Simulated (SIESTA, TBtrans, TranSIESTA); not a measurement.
# Green-function transport: carbon nanotube (4, 4); one vacancy, unrelaxed

Wanted: T(E) and the current-voltage curve of carbon nanotube (4, 4); one vacancy, unrelaxed. The current runs along the third cell vector; the first and last atoms are layers of the leads.

Main program and level: SIESTA 5.4.2, TranSIESTA 5.4.2 and TBtrans 5.4.2; PBEsol, numerical atomic orbitals (SZ), PseudoDojo norm-conserving files converted to PSML; Green functions with half-infinite leads, in the first sound run; inputs show where later runs differ.

This is a report of a sequence of runs, with most program output left out.

**1. The structure**

The cell holds 159 atoms: 159 C. Cell: a = 13.424 Å, b = 13.424 Å, c = 24.595 Å, α = 90.0°, β = 90.0°, γ = 90.0°. Regions: left electrode layer, 48 atoms (48 C); scattering region, 63 atoms (63 C); right electrode layer, 48 atoms (48 C). Vacuum lies along a and b. The structure's axis is c.

**2. The electrode**

The half-infinite leads enter through self-energies, which come from the Hamiltonian of one bulk principal layer. This run also gives the lead's Fermi level, to which the junction is matched.

Input file ELEC.fdf:

```
SystemLabel ELEC
NumberOfAtoms 48
NumberOfSpecies 1
%block ChemicalSpeciesLabel
  1 6 C
%endblock ChemicalSpeciesLabel
LatticeConstant 1.0 Ang
%block LatticeVectors
  13.424000 0.000000 0.000000
  0.000000 13.424000 0.000000
  0.000000 0.000000 7.378536
%endblock LatticeVectors
AtomicCoordinatesFormat Ang
%block AtomicCoordinatesAndAtomicSpecies
  4.000000 6.712000 0.614878 1
  4.363339 5.356000 0.614878 1
  5.356000 9.060661 0.614878 1
  6.712000 9.424000 0.614878 1
  6.712000 4.000000 0.614878 1
  8.068000 4.363339 0.614878 1
  9.060661 8.068000 0.614878 1
  9.424000 6.712000 0.614878 1
  4.092409 7.413918 1.844634 1
  4.794326 8.629674 1.844634 1
  4.794326 4.794326 1.844634 1
  6.010083 4.092409 1.844634 1
  7.413918 9.331591 1.844634 1
  8.629674 8.629674 1.844634 1
  8.629674 4.794326 1.844634 1
  9.331591 6.010083 1.844634 1
  4.000000 6.712000 3.074390 1
  4.363339 5.356000 3.074390 1
  5.356000 9.060661 3.074390 1
  6.712000 9.424000 3.074390 1
  6.712000 4.000000 3.074390 1
  8.068000 4.363339 3.074390 1
  9.060661 8.068000 3.074390 1
  9.424000 6.712000 3.074390 1
  4.092409 7.413918 4.304146 1
  4.794326 8.629674 4.304146 1
  4.794326 4.794326 4.304146 1
  6.010083 4.092409 4.304146 1
  7.413918 9.331591 4.304146 1
  8.629674 8.629674 4.304146 1
  8.629674 4.794326 4.304146 1
  9.331591 6.010083 4.304146 1
  4.000000 6.712000 5.533902 1
  4.363339 5.356000 5.533902 1
  5.356000 9.060661 5.533902 1
  6.712000 9.424000 5.533902 1
  6.712000 4.000000 5.533902 1
  8.068000 4.363339 5.533902 1
  9.060661 8.068000 5.533902 1
  9.424000 6.712000 5.533902 1
  4.092409 7.413918 6.763658 1
  4.794326 8.629674 6.763658 1
  4.794326 4.794326 6.763658 1
  6.010083 4.092409 6.763658 1
  7.413918 9.331591 6.763658 1
  8.629674 8.629674 6.763658 1
  8.629674 4.794326 6.763658 1
  9.331591 6.010083 6.763658 1
%endblock AtomicCoordinatesAndAtomicSpecies
%block DM.InitSpin
%endblock DM.InitSpin
XC.Functional GGA
XC.Authors PBEsol
PAO.BasisSize SZ
PAO.EnergyShift 0.01 Ry
PAO.SplitNorm 0.15
Mesh.Cutoff 250 Ry
ElectronicTemperature 300 K
Spin polarized
MaxSCFIterations 200
SCF.MustConverge true
SCF.DM.Tolerance 0.0001
SCF.H.Tolerance 0.001 eV
SCF.Mixer.Method Pulay
SCF.Mixer.Weight 0.05
SCF.Mixer.History 10
WriteMullikenPop 1
%block kgrid.MonkhorstPack
  1 0 0 0.0
  0 1 0 0.0
  0 0 42 0.0
%endblock kgrid.MonkhorstPack
Diag.ParallelOverK true
TS.HS.Save true
TS.DE.Save true
```

Command:

```sh
$ OMP_NUM_THREADS=1 mpirun -n 4 siesta ELEC.fdf > main.lead.out
```

Wall time 7 s (4 MPI ranks of Intel Xeon Platinum 8375C at 2.90GHz (Ice Lake), shared host); peak memory 0.86 GiB.

Numbers from this step:

| Item | Value |
| --- | --- |
| free energy | -7744.5575 eV |
| Fermi energy | -6.603 eV |
| orbitals | 192 |
| largest coupling past the next principal layer | 0 eV |

SIESTA lists orbital radii in bohr. The longest on the lead's atoms, 5.41 bohr, is 2.86 Å, so two such orbitals overlap up to 5.73 Å; the nearest atoms of layers two apart are 8.64 Å apart. The projectors of the pseudopotentials let the Hamiltonian reach a little farther than the overlap.

The open system couples each principal layer to its neighbours alone. The stored Hamiltonian has no element past the next layer.

**3. The junction at zero bias, case first run**

This step: PBEsol, numerical atomic orbitals (SZ), PseudoDojo norm-conserving files converted to PSML; open system by non-equilibrium Green functions (TranSIESTA 5.4.2).

The scattering region is made self-consistent with the leads attached; the density comes from a contour in the complex plane, and the charge is free to flow in or out.

Input file DEV.fdf:

```
SystemLabel DEV
NumberOfAtoms 159
NumberOfSpecies 1
%block ChemicalSpeciesLabel
  1 6 C
%endblock ChemicalSpeciesLabel
LatticeConstant 1.0 Ang
%block LatticeVectors
  13.424000 0.000000 0.000000
  0.000000 13.424000 0.000000
  0.000000 0.000000 24.595121
%endblock LatticeVectors
AtomicCoordinatesFormat Ang
%block AtomicCoordinatesAndAtomicSpecies
  4.000000 6.712000 0.614878 1
  4.363339 5.356000 0.614878 1
  5.356000 9.060661 0.614878 1
  6.712000 9.424000 0.614878 1
  6.712000 4.000000 0.614878 1
  8.068000 4.363339 0.614878 1
  9.060661 8.068000 0.614878 1
  9.424000 6.712000 0.614878 1
  4.092409 7.413918 1.844634 1
  4.794326 8.629674 1.844634 1
  4.794326 4.794326 1.844634 1
  6.010083 4.092409 1.844634 1
  7.413918 9.331591 1.844634 1
  8.629674 8.629674 1.844634 1
  8.629674 4.794326 1.844634 1
  9.331591 6.010083 1.844634 1
  4.000000 6.712000 3.074390 1
  4.363339 5.356000 3.074390 1
  5.356000 9.060661 3.074390 1
  6.712000 9.424000 3.074390 1
  6.712000 4.000000 3.074390 1
  8.068000 4.363339 3.074390 1
  9.060661 8.068000 3.074390 1
  9.424000 6.712000 3.074390 1
  4.092409 7.413918 4.304146 1
  4.794326 8.629674 4.304146 1
  4.794326 4.794326 4.304146 1
  6.010083 4.092409 4.304146 1
  7.413918 9.331591 4.304146 1
  8.629674 8.629674 4.304146 1
[... 123 atom lines left out ...]
  4.794326 4.794326 23.980243 1
  6.010083 4.092409 23.980243 1
  7.413918 9.331591 23.980243 1
  8.629674 8.629674 23.980243 1
  8.629674 4.794326 23.980243 1
  9.331591 6.010083 23.980243 1
%endblock AtomicCoordinatesAndAtomicSpecies
%block DM.InitSpin
  67 0.50
  78 0.50
  85 0.50
  91 0.50
  95 0.50
%endblock DM.InitSpin
XC.Functional GGA
XC.Authors PBEsol
PAO.BasisSize SZ
PAO.EnergyShift 0.01 Ry
PAO.SplitNorm 0.15
Mesh.Cutoff 250 Ry
ElectronicTemperature 300 K
Spin polarized
MaxSCFIterations 200
SCF.MustConverge true
SCF.DM.Tolerance 0.002
SCF.H.Tolerance 0.03 eV
TS.SCF.DM.Tolerance 0.0001
TS.SCF.H.Tolerance 2.205e-04 Ry
SCF.Mixer.Method Pulay
SCF.Mixer.Weight 0.05
SCF.Mixer.History 10
WriteMullikenPop 1
%block kgrid.MonkhorstPack
  1 0 0 0.0
  0 1 0 0.0
  0 0 4 0.0
%endblock kgrid.MonkhorstPack
%block TS.Elecs
  Left
  Right
%endblock TS.Elecs
%block TS.Elec.Left
  HS ELEC.TSHS
  DM-init bulk
  chemical-potential Left
  semi-inf-direction -A3
  electrode-position 1
  bulk true
  Eta 0.0001 eV
  Out-of-core true
  tbt.Out-of-core false
%endblock TS.Elec.Left
%block TS.Elec.Right
  HS ELEC.TSHS
  DM-init bulk
  chemical-potential Right
  semi-inf-direction +A3
  electrode-position end -1
  bulk true
  Eta 0.0001 eV
  Out-of-core true
  tbt.Out-of-core false
%endblock TS.Elec.Right
%block TS.ChemPots
  Left
  Right
%endblock TS.ChemPots
%block TS.ChemPot.Left
  mu V/2
  contour.eq
    begin
      C-Left
      T-Left
    end
%endblock TS.ChemPot.Left
%block TS.Contour.C-Left
  part circle
  from -30.0 eV + V/2 to -10 kT + V/2
  points 25
  method g-legendre
%endblock TS.Contour.C-Left
%block TS.Contour.T-Left
  part tail
  from prev to inf
  points 10
  method g-fermi
%endblock TS.Contour.T-Left
%block TS.ChemPot.Right
  mu -V/2
  contour.eq
    begin
      C-Right
      T-Right
    end
%endblock TS.ChemPot.Right
%block TS.Contour.C-Right
  part circle
  from -30.0 eV - V/2 to -10 kT - V/2
  points 25
  method g-legendre
%endblock TS.Contour.C-Right
%block TS.Contour.T-Right
  part tail
  from prev to inf
  points 10
  method g-fermi
%endblock TS.Contour.T-Right
TS.Elecs.Neglect.Principal true
TS.Contours.Eq.Pole 2.5 eV
%block TS.Contours.nEq
  neq
%endblock TS.Contours.nEq
%block TS.Contour.nEq.neq
  part line
  from -|V|/2 - 5 kT to |V|/2 + 5 kT
  delta 0.02 eV
  method mid-rule
%endblock TS.Contour.nEq.neq
SaveElectrostaticPotential true
DM.UseSaveDM true
SolutionMethod transiesta
TS.Voltage 0 eV
TS.SCF.dQ.Converge false
TS.Contours.nEq.Eta 0.005 eV
```

Command:

```sh
$ OMP_NUM_THREADS=1 mpirun -n 4 siesta DEV.fdf > main.scf0.out
```

Wall time 8.9 min (4 MPI ranks); peak memory 1.5 GiB.

Numbers from this step:

```
orbitals                         : 636
excess charge of the open region : -0.00474 e
```

Mulliken moment by element, in μB:

```tsv
element	atoms	mean	spread (r.m.s.)	least	largest
C	159	0.0000	0.0004	-0.0020	0.0020
```

The atoms farthest from the mean of their element:

```tsv
atom	x, y, z (Å)	Mulliken moment (μB)
C77	7.41, 9.33, 11.68	0.0020
C83	5.36, 9.06, 12.91	-0.0020
C51	5.36, 9.06, 7.99	0.0010
C61	7.41, 9.33, 9.22	0.0010
C76	6.01, 4.09, 11.68	0.0010
C85	8.07, 4.36, 12.91	0.0010
C86	9.06, 8.07, 12.91	0.0010
C91	6.01, 4.09, 14.14	0.0010
```

The open region is not held to a fixed charge; it ends 0.0047 electron under neutrality, which is small. The largest force on an atom between the electrode layers and over 3 Å from them is 3.8 eV/Å, so this geometry lies far from its minimum at this level.

**4. T(E) at 0 V, case first run**

This step: PBEsol, numerical atomic orbitals (SZ), PseudoDojo norm-conserving files converted to PSML; open system by non-equilibrium Green functions (TBtrans 5.4.2).

With the Hamiltonian fixed, the transmission follows on an energy grid along the real axis; no further self-consistency is needed.

Input file TBT.fdf:

```
TS.Voltage 0 eV
%block TBT.k
  1 0 0 0.0
  0 1 0 0.0
  0 0 1 0.0
%endblock TBT.k
%block TBT.Contour.line
  from -2.0125 eV to 2.0125 eV
  delta 0.025 eV
  method mid-rule
%endblock TBT.Contour.line
TBT.T.Bulk true
TBT.DOS.Gf true
TBT.T.Eig 3
TBT.Elecs.Eta 0.0001 eV
TBT.DOS.A true
TBT.Current.Orb true
%include DEV.fdf
```

Command:

```sh
$ OMP_NUM_THREADS=1 mpirun -n 4 tbtrans TBT.fdf > main.tbt0.out
```

Wall time 34 s (4 MPI ranks); peak memory 0.26 GiB.

This step gave:

```yaml
transmission_of_spin_up: 1.275
transmission_of_spin_down: 1.285
open_channels_spin_up: 1.999
open_channels_spin_down: 1.999
conductance: 1.221 G₀
thermopower: 8.369 μV/K
```

Each spin. Table of transmission by energy, zero at the Fermi level:

```tsv
energy (eV)	up	down
-2.000	3.93	3.93
-1.900	3.85	3.85
-1.800	2.74	2.73
-1.700	1.39	1.39
-1.600	1.66	1.65
-1.575	1.66	1.66
-1.500	1.65	1.64
-1.400	1.59	1.59
-1.300	1.52	1.52
-1.200	1.45	1.45
-1.100	1.38	1.37
-1.000	1.30	1.30
-0.900	1.22	1.22
-0.800	1.14	1.14
-0.700	1.07	1.07
-0.600	1.01	1.01
-0.500	0.985	0.984
-0.400	0.992	0.992
-0.300	1.04	1.04
-0.200	1.12	1.12
-0.100	1.23	1.23
0.000	1.28	1.28
0.100	0.907	0.890
0.200	1.19	1.19
0.300	1.41	1.41
0.400	1.54	1.54
0.500	1.64	1.64
0.600	1.71	1.71
0.700	1.77	1.77
0.800	1.81	1.81
0.900	1.85	1.85
1.000	1.88	1.88
1.100	1.91	1.91
1.200	1.93	1.93
1.300	1.95	1.95
1.400	4.84	4.84
1.500	6.14	6.13
1.600	6.40	6.40
1.650	6.43	6.43
1.700	6.36	6.36
1.800	5.99	5.99
1.900	5.80	5.80
2.000	5.79	5.79
```

Mulliken DOS an atom, spin up over height of the atomic layer and energy from the Fermi level.

Ten even steps from '0' (0.016 states/eV) to '9' (0.319 states/eV), each cell a mean:
```
22233322
53333335
64333335
42222223
00000000
00000000
00000000
00000000
00000000
00012100
00189810
00022200
00000000
00000000
00000000
00000000
00000000
00000000
00001000
01002000
32223222
21222221
```
Columns: height of the atomic layer (Å) from 7.99 to 16.6; rows upwards: energy from the Fermi level (eV) from -2 to 2.

Mulliken DOS an atom, spin down over height of the atomic layer and energy from the Fermi level.

Ten even steps from '0' (0.016 states/eV) to '9' (0.318 states/eV), each cell a mean:
```
32233322
53334335
64333335
42222223
00000000
00000000
00000000
00000000
00000000
00012100
00189810
00022200
00000000
00000000
00000000
00000000
00000000
00000000
00001000
01002000
32223222
21222221
```
Columns: height of the atomic layer (Å) from 7.99 to 16.6; rows upwards: energy from the Fermi level (eV) from -2 to 2.

Each spin. Table of open channels of the lead, up = down by energy, zero at the Fermi level:

```tsv
energy (eV)	open channels of the lead, up = down
-2.000	5.00
-1.800	4.98
-1.600	2.00
-1.400	2.00
-1.200	2.00
-1.000	2.00
-0.800	2.00
-0.600	2.00
-0.400	2.00
-0.200	2.00
0.000	2.00
0.200	2.00
0.400	2.00
0.600	2.00
0.800	2.00
1.000	2.00
1.200	2.00
1.400	7.99
1.600	8.00
1.800	7.00
2.000	7.00
```

The eigenchannel transmission by energy, zero at the Fermi level:

```tsv
energy (eV)	channel 1 up	channel 2 up	channel 3 up	channel 1 down	channel 2 down	channel 3 down
-2.0000	1.000	0.999	0.960	1.000	0.999	0.959
-1.7500	0.940	0.120	3.5e-6	0.940	0.119	3.5e-6
-1.5000	0.924	0.721	3.2e-9	0.923	0.721	3.2e-9
-1.2500	0.972	0.513	5.2e-10	0.971	0.513	5.2e-10
-1.0000	0.982	0.316	3.5e-10	0.981	0.316	3.5e-10
-0.7500	0.984	0.118	7.3e-10	0.984	0.118	7.2e-10
-0.5000	0.983	0.00138	6.4e-8	0.983	0.00141	6.2e-8
-0.2500	0.975	0.102	9.7e-10	0.974	0.103	9.7e-10
0.0000	0.949	0.326	7.0e-10	0.954	0.331	6.9e-10
0.2500	0.983	0.339	2.9e-10	0.982	0.336	2.9e-10
0.5000	0.999	0.638	2.2e-10	0.999	0.637	2.3e-10
0.7500	1.000	0.790	3.6e-10	1.000	0.790	3.6e-10
1.0000	1.000	0.881	1.1e-9	1.000	0.882	1.1e-9
1.2500	1.000	0.941	3.6e-8	1.000	0.941	3.6e-8
1.5000	1.000	1.000	0.998	1.000	1.000	0.998
1.7500	1.000	1.000	0.999	1.000	1.000	0.999
2.0000	1.000	1.000	0.995	1.000	1.000	0.995
```

The conductance is 1.22 G0. The largest eigenchannels at the Fermi level pass 0.95, 0.95, 0.33 and 0.33. By hand: With G0 = 2e²/h = 77.48 µS, G = 1.22 × 77.48 µS = 94.6 µS, a resistance of 10.6 kΩ. Mott's formula S = −(π²k²T/3e) d ln T/dE has the factor 7.33 µV/K × eV at 300 K; T(−0.05 eV) = 2.550 and T(+0.05 eV) = 2.236 give a slope of -1.32 per eV and S ≈ 9.64 µV/K, against 8.37 from the full integral. The shot noise follows from the channels: F = ΣT(1 − T)/ΣT = 0.533 / 2.56 = 0.21.

**5. The open system under bias, case first run**

This step: PBEsol, numerical atomic orbitals (SZ), PseudoDojo norm-conserving files converted to PSML; open system by non-equilibrium Green functions (TranSIESTA 5.4.2).

The lower lead's level is set to -0.15 eV and the upper one's to +0.15 eV. The run starts from the density of the voltage before, since a large jump in bias often fails to converge.

Edit DEV.fdf of step 3 so:

```diff
@@ -67,3 +67,3 @@
 Spin polarized
-MaxSCFIterations 200
+MaxSCFIterations 120
 SCF.MustConverge true
@@ -72,6 +72,6 @@
 TS.SCF.DM.Tolerance 0.0001
-TS.SCF.H.Tolerance 2.205e-04 Ry
+TS.SCF.H.Tolerance 3.675e-04 Ry
 SCF.Mixer.Method Pulay
 SCF.Mixer.Weight 0.05
-SCF.Mixer.History 10
+SCF.Mixer.History 4
 WriteMullikenPop 1
@@ -166,3 +166,3 @@
 SolutionMethod transiesta
-TS.Voltage 0 eV
+TS.Voltage -0.3 eV
 TS.SCF.dQ.Converge false
```

Command:

```sh
$ OMP_NUM_THREADS=1 mpirun -n 4 siesta DEV.fdf > main.scf-0.3.out
```

Elapsed: 7.4 min, on 4 MPI ranks; peak memory 1.5 GiB.

The run stopped without converging, so none of its numbers is a property of the system.

Under bias the cycle did not settle; smaller steps in voltage or gentler mixing are the usual cure. The sweep ends here.

**6. Self-consistent junction, 0 V: mesh = 450**

Changed here: mesh cutoff 450 Ry. The real-space mesh must resolve the hardest pseudopotential. The electrode was run again at this level first.

Edit DEV.fdf of step 5 so:

```diff
@@ -64,6 +64,6 @@
 PAO.SplitNorm 0.15
-Mesh.Cutoff 250 Ry
+Mesh.Cutoff 450 Ry
 ElectronicTemperature 300 K
 Spin polarized
-MaxSCFIterations 120
+MaxSCFIterations 200
 SCF.MustConverge true
@@ -72,6 +72,6 @@
 TS.SCF.DM.Tolerance 0.0001
-TS.SCF.H.Tolerance 3.675e-04 Ry
+TS.SCF.H.Tolerance 2.205e-04 Ry
 SCF.Mixer.Method Pulay
 SCF.Mixer.Weight 0.05
-SCF.Mixer.History 4
+SCF.Mixer.History 10
 WriteMullikenPop 1
@@ -166,3 +166,3 @@
 SolutionMethod transiesta
-TS.Voltage -0.3 eV
+TS.Voltage 0 eV
 TS.SCF.dQ.Converge false
```

Command:

```sh
$ OMP_NUM_THREADS=1 mpirun -n 4 siesta DEV.fdf > main.v0.scf0.out
```

Elapsed: 16 min, on 4 MPI ranks; peak memory 2.9 GiB.

This step gave:

| Quantity | Value |
| --- | --- |
| excess charge of the open region | -0.0053 e |

Mulliken moment by element, in μB:

```tsv
element	atoms	mean	spread (r.m.s.)	least	largest
C	159	0.0000	0.0005	-0.0040	0.0030
```

The atoms farthest from the mean of their element:

```tsv
atom	x, y, z (Å)	Mulliken moment (μB)
C92	7.41, 9.33, 14.14	-0.0040
C77	7.41, 9.33, 11.68	0.0030
C61	7.41, 9.33, 9.22	0.0010
C85	8.07, 4.36, 12.91	0.0010
C76	6.01, 4.09, 11.68	0.0010
C91	6.01, 4.09, 14.14	0.0010
C93	8.63, 4.79, 14.14	-0.0010
C75	4.79, 8.63, 11.68	-0.0010
```

The open region is not held to a fixed charge; it ends 0.0053 electron under neutrality, which is small. The largest force on an atom between the electrode layers and over 3 Å from them is 3.8 eV/Å, so this geometry lies far from its minimum at this level.

**7. T(E) at 0 V: mesh = 450**

This step: PBEsol, numerical atomic orbitals (SZ), PseudoDojo norm-conserving files converted to PSML; open system by non-equilibrium Green functions (TBtrans 5.4.2).

TBT.fdf is that of step 4.

Command:

```sh
$ OMP_NUM_THREADS=1 mpirun -n 4 tbtrans TBT.fdf > main.v0.tbt0.out
```

Elapsed: 37 s, on 4 MPI ranks; peak memory 0.26 GiB.

Numbers from this step:

```yaml
transmission_of_spin_up: 1.278
transmission_of_spin_down: 1.277
conductance: 1.220 G₀
thermopower: 8.383 μV/K
```

Each spin. Transmission against energy, zero at the Fermi level:

```tsv
energy (eV)	up	down
-2.000	3.93	3.93
-1.800	2.73	2.73
-1.600	1.65	1.65
-1.575	1.66	1.66
-1.400	1.59	1.59
-1.200	1.45	1.45
-1.000	1.30	1.30
-0.800	1.14	1.14
-0.600	1.01	1.01
-0.400	0.992	0.992
-0.200	1.12	1.12
0.000	1.28	1.28
0.200	1.19	1.19
0.400	1.54	1.54
0.600	1.71	1.71
0.800	1.81	1.81
1.000	1.88	1.88
1.200	1.93	1.93
1.400	4.84	4.84
1.600	6.40	6.40
1.650	6.43	6.43
1.800	5.99	5.99
2.000	5.79	5.79
```

The conductance is 1.22 G0, within 0.5 % of that of the case first run. The largest eigenchannels at the Fermi level pass 0.95, 0.95, 0.33 and 0.33.

**8. The open system under bias**

This step: PBEsol, numerical atomic orbitals (SZ), PseudoDojo norm-conserving files converted to PSML; open system by non-equilibrium Green functions (TranSIESTA 5.4.2).

At this level the bias starts from its own zero-bias density: -0.3 V.

Edit DEV.fdf of step 6 so:

```diff
@@ -67,3 +67,3 @@
 Spin polarized
-MaxSCFIterations 200
+MaxSCFIterations 120
 SCF.MustConverge true
@@ -72,6 +72,6 @@
 TS.SCF.DM.Tolerance 0.0001
-TS.SCF.H.Tolerance 2.205e-04 Ry
+TS.SCF.H.Tolerance 3.675e-04 Ry
 SCF.Mixer.Method Pulay
 SCF.Mixer.Weight 0.05
-SCF.Mixer.History 10
+SCF.Mixer.History 4
 WriteMullikenPop 1
@@ -166,3 +166,3 @@
 SolutionMethod transiesta
-TS.Voltage 0 eV
+TS.Voltage -0.3 eV
 TS.SCF.dQ.Converge false
```

Command:

```sh
$ OMP_NUM_THREADS=1 mpirun -n 4 siesta DEV.fdf > main.v0.scf-0.3.out
```

Wall time 12 min (4 MPI ranks); peak memory 2.8 GiB.

The run stopped without converging, so none of its numbers is a property of the system.

Under bias the cycle did not settle; smaller steps in voltage or gentler mixing are the usual cure. The sweep ends here.

**9. Results**

```json
{"conductance, first run": "1.22 G₀", "conductance, mesh cutoff 450 Ry": "1.22 G₀"}
```

**Reading.** The zero-bias conductance is 1.22 G0; for this first case no current-voltage curve was obtained, because fewer than two biased runs ended. In the case first run the junction passes 61 % of what the lead's channels allow. Its spin polarisation (up − down)/(up + down) at the Fermi level is -0.37 %, and it runs from -0.46 to 0.44 % within 0.08 eV. The geometry stands as built, unrelaxed; at zero bias the first case bears forces up to 3.8 eV/Å on atoms away from the electrode layers. Of the session's 8 records, 1 is not shown: repeated electrode runs and relaxations, cycles of the same form as earlier ones, some side tests of settings, or summaries that rest on unsound runs.

[Logs are printed without paths, hosts, clocks, repeated set-up lines and the standing remarks that a program may print on its own settings, such as how far it seeks lower states.]

[Hosts, paths, dates, database ids (printed as entryN), source tags and the programs' standing remarks are cut or masked in the printed files.]
